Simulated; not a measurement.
# Scatterers in a linear C chain, part 2 of 5

Wanted: T(E), conductance and thermopower of the chain with each of a few defects.

DFT PBEsol, plane waves, PAW; relaxation of a chain's period (the session's first sound run).

So far, conductance of the lead as this run defines it (G₀): step 3 (the perfect wire) 2.00.

**4. Relaxing the junction, 16 atoms, spin collinear, defect one C replaced by Cr**

This step: DFT PBEsol, plane waves, PAW; relaxation of a junction in a chain, ends held.

System of this step: linear C chain, one C replaced by Cr. The cell holds 16 atoms: 15 C and 1 Cr. Cell: a = 7.500 Å, b = 7.500 Å, c = 21.632 Å, α = 90.0°, β = 90.0°, γ = 90.0°. Regions: held atoms, 7 atoms (7 C); free atoms, 9 atoms (8 C and 1 Cr). Vacuum lies along a and b. The structure's axis is c.

9 atoms at the defect are free to relax, while 7 stay where the perfect chain has them, so that the ends still repeat as a lead.

Contents of input.yaml:

```yaml
crystal:
  lattice:
    - [7.5, 0.0, 0.0]
    - [0.0, 7.5, 0.0]
    - [0.0, 0.0, 21.6320740246]
  atoms:
    - { symbol: C, position: [0.5, 0.5, 0.0] }
    - { symbol: C, position: [0.5, 0.5, 0.059223615] }
    - { symbol: C, position: [0.5, 0.5, 0.11844723] }
    - { symbol: C, position: [0.5, 0.5, 0.177670845] }
    - { symbol: C, position: [0.5, 0.5, 0.236894461] }
    - { symbol: C, position: [0.5, 0.5, 0.296118076] }
    - { symbol: C, position: [0.5, 0.5, 0.355341691] }
    - { symbol: C, position: [0.5, 0.5, 0.414565306] }
    - { symbol: Cr, position: [0.5, 0.5, 0.5], spin: 5.0 }
    - { symbol: C, position: [0.5, 0.5, 0.585434694] }
    - { symbol: C, position: [0.5, 0.5, 0.644658309] }
    - { symbol: C, position: [0.5, 0.5, 0.703881924] }
    - { symbol: C, position: [0.5, 0.5, 0.763105539] }
    - { symbol: C, position: [0.5, 0.5, 0.822329155] }
    - { symbol: C, position: [0.5, 0.5, 0.88155277] }
    - { symbol: C, position: [0.5, 0.5, 0.940776385] }
magnetization:
  spin_polarized: true
kpoints:
  mp_grid: { grid: [1, 1, 3] }
scf:
  occupations: { method: fermi_dirac, width: 0.05 }
hamiltonian:
  xc: pbesol
relax:
  constraints: [{ sites: [0, 1, 2, 3, 13, 14, 15] }]
  f_tol: 0.03
  max_steps: 40
```

Started as:

```bash
> dft run input.yaml --threads 4 --pin off --max-ram 8192MiB --backend cpu --events-out ev --progress --plain --runs-dir out
```

Numbers of over 12 decimals in the logs are rounded to 6 here.

The program printed:

```text
[...]
Crystal: 16 atoms, lattice volume = 1216.804 Å³
Basis set: ecut = 420 eV, 23841 PW (Γ), exchange–correlation on 108×108×300 points (8 copies of the dense FFT grid, shifted against one another)
Bands: 56, of which v1, the nominal top of the filled ones, is band 37 counted from 1 (36 counted from 0)
Symmetry: 16 space group operations
[...]
k-points: 2 of 3
[...]
Starting moments: Σ|m| = 5 μB on 1 of 16 sites
[...]
SCF iter   1: F=—  HF=-7041.318950 eV  |F-HF|=—  |Δ(HF+E_count)|=         —  Δρ=3.74e-2 (↑3.74e-2 ↓2.72e-2)  dr2=5.46e1  dr2_m=2.65e0  M=2.070 μB ∫|m|=4.170 μB  β_m=0.30  ethr=3.10e-3  ⟨swp⟩=6.8  Hψ=1123  notcnv=0  defer=4
[...]
spin=Collinear: LDOS preconditioning applied to the charge; magnetization (m = ρ↑ − ρ↓) channel mixes plain (no charge-response kernel on spin).
SCF iter   2: F=—  HF=-7034.466696 eV  |F-HF|=—  |Δ(HF+E_count)|=    6.85e0  Δρ=2.46e-2 (↑2.46e-2 ↓1.83e-2)  dr2=2.87e1  dr2_m=1.07e0  M=2.029 μB ∫|m|=4.514 μB  β_m=0.59  ethr=3.10e-3  ⟨swp⟩=2.0  Hψ=424  notcnv=0  defer=44
[...]
spin=Collinear: Resta preconditioning applied to the charge; magnetization (m = ρ↑ − ρ↓) channel mixes plain (no charge-response kernel on spin).
SCF iter   3: F=—  HF=-7030.204124 eV  |F-HF|=—  |Δ(HF+E_count)|=    4.26e0  Δρ=1.88e-2 (↑1.88e-2 ↓9.02e-3)  dr2=2.64e1  dr2_m=5.79e-1  M=3.988 μB ∫|m|=5.272 μB  β_m=0.42  ethr=3.10e-3  ⟨swp⟩=4.0  Hψ=540  notcnv=0  defer=45
[...]
SCF iter  14: F=-7028.619610 eV  HF=-7028.619611 eV  |F-HF|=8.43e-7  |Δ(HF+E_count)|=   3.08e-7  Δρ=3.05e-6 (↑3.05e-6 ↓2.50e-6)  dr2=1.01e-6  dr2_m=2.05e-8  M=3.853 μB ∫|m|=4.895 μB  ethr=1.21e-8  ⟨swp⟩=2.0  Hψ=696  notcnv=0
SCF 1 converged in 14 iterations: F = -7028.619610 eV  dr2 = 1.01e-6
[...]
relax step   1: F+E_penalty+E_count = -7028.61961022 eV  Δ(F+E_penalty+E_count) = +0.000e0 eV  max|allowed force component| = 2.013e0 eV/Å  Δτ_max = 0.0000 Å  (14 SCF iters, dr2 threshold 2.25e-5 eV, accepted)
[...]
Starting moments: Σ|m| = 5 μB on 1 of 16 sites; this step starts from the density that it was given
[...]
SCF iter  10: F=-7028.711960 eV  HF=-7028.711975 eV  |F-HF|=1.48e-5  |Δ(HF+E_count)|=   1.44e-6  Δρ=1.72e-5 (↑1.72e-5 ↓1.21e-5)  dr2=1.62e-5  dr2_m=8.70e-7  M=3.908 μB ∫|m|=4.988 μB  ethr=4.30e-9  ⟨swp⟩=1.0  Hψ=629  notcnv=0
SCF 2 converged in 10 iterations: F = -7028.711960 eV  dr2 = 1.62e-5
relax step   2: F+E_penalty+E_count = -7028.71196045 eV  Δ(F+E_penalty+E_count) = -9.235e-2 eV  max|allowed force component| = 9.331e-1 eV/Å  Δτ_max = 0.0266 Å  (10 SCF iters, dr2 threshold 1.00e-4 eV, accepted)
SCF iter   1: F=—  HF=-7028.736317 eV  |F-HF|=—  |Δ(HF+E_count)|=         —  Δρ=1.13e-3 (↑1.13e-3 ↓8.99e-4)  dr2=2.65e-2  dr2_m=5.14e-3  M=3.937 μB ∫|m|=5.087 μB  β_m=0.65  ethr=2.01e-4  ⟨swp⟩=4.2  Hψ=514  notcnv=0  defer=41
[...]
SCF iter   8: F=-7028.729755 eV  HF=-7028.729784 eV  |F-HF|=2.91e-5  |Δ(HF+E_count)|=   2.50e-5  Δρ=3.17e-5 (↑3.17e-5 ↓8.19e-6)  dr2=3.20e-5  dr2_m=2.46e-6  M=3.928 μB ∫|m|=5.054 μB  ethr=3.34e-8  ⟨swp⟩=2.2  Hψ=727  notcnv=0
SCF 3 converged in 8 iterations: F = -7028.729755 eV  dr2 = 3.20e-5
relax step   3: F+E_penalty+E_count = -7028.72975478 eV  Δ(F+E_penalty+E_count) = -1.779e-2 eV  max|allowed force component| = 1.562e-1 eV/Å  Δτ_max = 0.0174 Å  (8 SCF iters, dr2 threshold 5.44e-5 eV, accepted)
[...]
relax step   4: F+E_penalty+E_count = -7028.73016143 eV  Δ(F+E_penalty+E_count) = -4.067e-4 eV  max|allowed force component| = 4.655e-2 eV/Å  Δτ_max = 0.0020 Å  (8 SCF iters, dr2 threshold 1.53e-6 eV, accepted)
SCF iter   1: F=—  HF=-7028.730634 eV  |F-HF|=—  |Δ(HF+E_count)|=         —  Δρ=3.17e-5 (↑3.17e-5 ↓3.16e-5)  dr2=4.23e-5  dr2_m=7.67e-8  M=3.930 μB ∫|m|=5.047 μB  β_m=0.65  ethr=9.45e-7  ⟨swp⟩=4.0  Hψ=395  notcnv=0  defer=41
[...]
SCF iter   7: F=-7028.730198 eV  HF=-7028.730198 eV  |F-HF|=8.28e-8  |Δ(HF+E_count)|=   1.77e-8  Δρ=1.12e-6 (↑1.12e-6 ↓6.41e-7)  dr2=8.71e-8  dr2_m=2.00e-9  M=3.930 μB ∫|m|=5.046 μB  ethr=9.16e-11  ⟨swp⟩=2.2  Hψ=614  notcnv=0
SCF 5 converged in 7 iterations: F = -7028.730198 eV  dr2 = 8.71e-8
relax step   5: F+E_penalty+E_count = -7028.73019842 eV  Δ(F+E_penalty+E_count) = -3.698e-5 eV  max|allowed force component| = 9.522e-4 eV/Å  Δτ_max = 0.0007 Å  (7 SCF iters, accepted)
SCF converged after 7 iterations
Magnetization: 3.9297 μB (38.9649 up, 35.0351 down)
Absolute magnetization: 5.0455 μB (∫|ρ↑−ρ↓|, with the PAW one-centre terms)
[...]
Per-site moments (μB) at R_I (Å): [(0.014709, 0.528466), (-0.016189, 0.528466), (0.014818, 0.528466), (-0.017176, 0.526858), (0.014322, 0.517819), (-0.019080, 0.517819), (0.017206, 0.518784), (-0.047174, 0.518784), (2.710468, 0.780196), (-0.047174, 0.518784), (0.017206, 0.518784), (-0.019080, 0.517819), (0.014322, 0.517819), (-0.017176, 0.526858), (0.014818, 0.528466), (-0.016189, 0.528466)]
Free energy (F): -7028.730198 eV
[...]
Internal energy: -7028.671894 eV  (E = F + TS)
E sigma→0 (E₀):  -7028.701046 eV
Entropy (-TS):   -0.058304 eV (-3.644 meV/atom)
Fermi energy:    -3.804426 eV
[...]
--- Forces (eV/Å), atoms counted from 1 ---
  atom   1  C     -0.00000000    -0.00000000     0.00000000
  atom   2  C      0.00000000     0.00000000    -0.29749089
  atom   3  C      0.00000000     0.00000000     0.63946682
  atom   4  C      0.00000000     0.00000000    -1.42241573
  atom   5  C      0.00000000     0.00000000    -0.00015605
  atom   6  C      0.00000000     0.00000000     0.00079156
  atom   7  C      0.00000000     0.00000000    -0.00095221
  atom   8  C      0.00000000     0.00000000     0.00013191
  atom   9  Cr     0.00000000     0.00000000     0.00000000
  atom  10  C      0.00000000     0.00000000    -0.00013191
  atom  11  C      0.00000000     0.00000000     0.00095221
  atom  12  C      0.00000000     0.00000000    -0.00079156
  atom  13  C      0.00000000     0.00000000     0.00015605
  atom  14  C      0.00000000     0.00000000     1.42241573
  atom  15  C      0.00000000     0.00000000    -0.63946682
  atom  16  C      0.00000000     0.00000000     0.29749089
  max |Σ_I F_I| component: 2.00e-28 eV/Å
--- Relaxed structure (5 steps of the walk, 5 accepted, 0 SCFs on fresh bases) ---
  F+E_penalty+E_count = -7028.73019842 eV   max|allowed force component| = 9.522e-4 eV/Å
  atoms:
    - { symbol: C, position: [0.5, 0.5, 0.0] }
    - { symbol: C, position: [0.5, 0.5, 0.059224] }
    - { symbol: C, position: [0.5, 0.5, 0.118447] }
    - { symbol: C, position: [0.5, 0.5, 0.177670845] }
    - { symbol: C, position: [0.5, 0.5, 0.236714] }
    - { symbol: C, position: [0.5, 0.5, 0.294745] }
    - { symbol: C, position: [0.5, 0.5, 0.354427] }
    - { symbol: C, position: [0.5, 0.5, 0.412566] }
    - { symbol: Cr, position: [0.5, 0.5, 0.500000] }
    - { symbol: C, position: [0.5, 0.5, 0.587434] }
    - { symbol: C, position: [0.5, 0.5, 0.645573] }
    - { symbol: C, position: [0.5, 0.5, 0.705255] }
    - { symbol: C, position: [0.5, 0.5, 0.763286] }
    - { symbol: C, position: [0.5, 0.5, 0.822329155] }
    - { symbol: C, position: [0.5, 0.5, 0.88155277] }
    - { symbol: C, position: [0.5, 0.5, 0.940776] }
```

The job ended after 18 s (4 threads of Intel Xeon 6975P-C (Granite Rapids), shared host; peak memory 1.9 GiB).

Step by step:

```tsv
step	energy less that of the first step (eV)	largest force component (eV/Å)
1	0.0000	2.0127
2	-0.0923	0.9331
3	-0.1101	0.1562
4	-0.1106	0.0466
5	-0.1106	0.0010
```

Forces are held to the 16 operations that the run works with; a distortion that breaks them can't arise in this run.

The atoms that moved most (Å):

```tsv
atom	dx	dy	dz	length
C8	0.000	0.000	-0.043	0.043
C10	0.000	0.000	0.043	0.043
C6	0.000	0.000	-0.030	0.030
C12	0.000	0.000	0.030	0.030
C7	0.000	0.000	-0.020	0.020
C11	0.000	0.000	0.020	0.020
```

Numbers from this step:

```
energy at zero smearing : -7028.7010 eV
total moment            : 3.930 μB
absolute moment         : 5.046 μB
```

Site moment by atom:

```tsv
atom	site moment (μB)
C1	0.01
C2	-0.02
C3	0.01
C4	-0.02
C5	0.01
C6	-0.02
C7	0.02
C8	-0.05
Cr9	2.71
C10	-0.05
C11	0.02
C12	-0.02
C13	0.01
C14	-0.02
C15	0.01
C16	-0.02
```

The largest force component on a free atom ends at 0.001 eV/Å, under the limit of 0.03. Cr ends nearest to C at 1.89 Å and C at 1.89 Å; its sphere holds +2.71 μB.

(Continued in part 3 of 5.)

[Logs are printed without paths, hosts, clocks, repeated set-up lines and the standing remarks that a program may print on its own settings, such as how far it seeks lower states.]

[Hosts, paths, dates, database ids (printed as entryN), source tags and the programs' standing remarks are cut or masked in the printed files.]
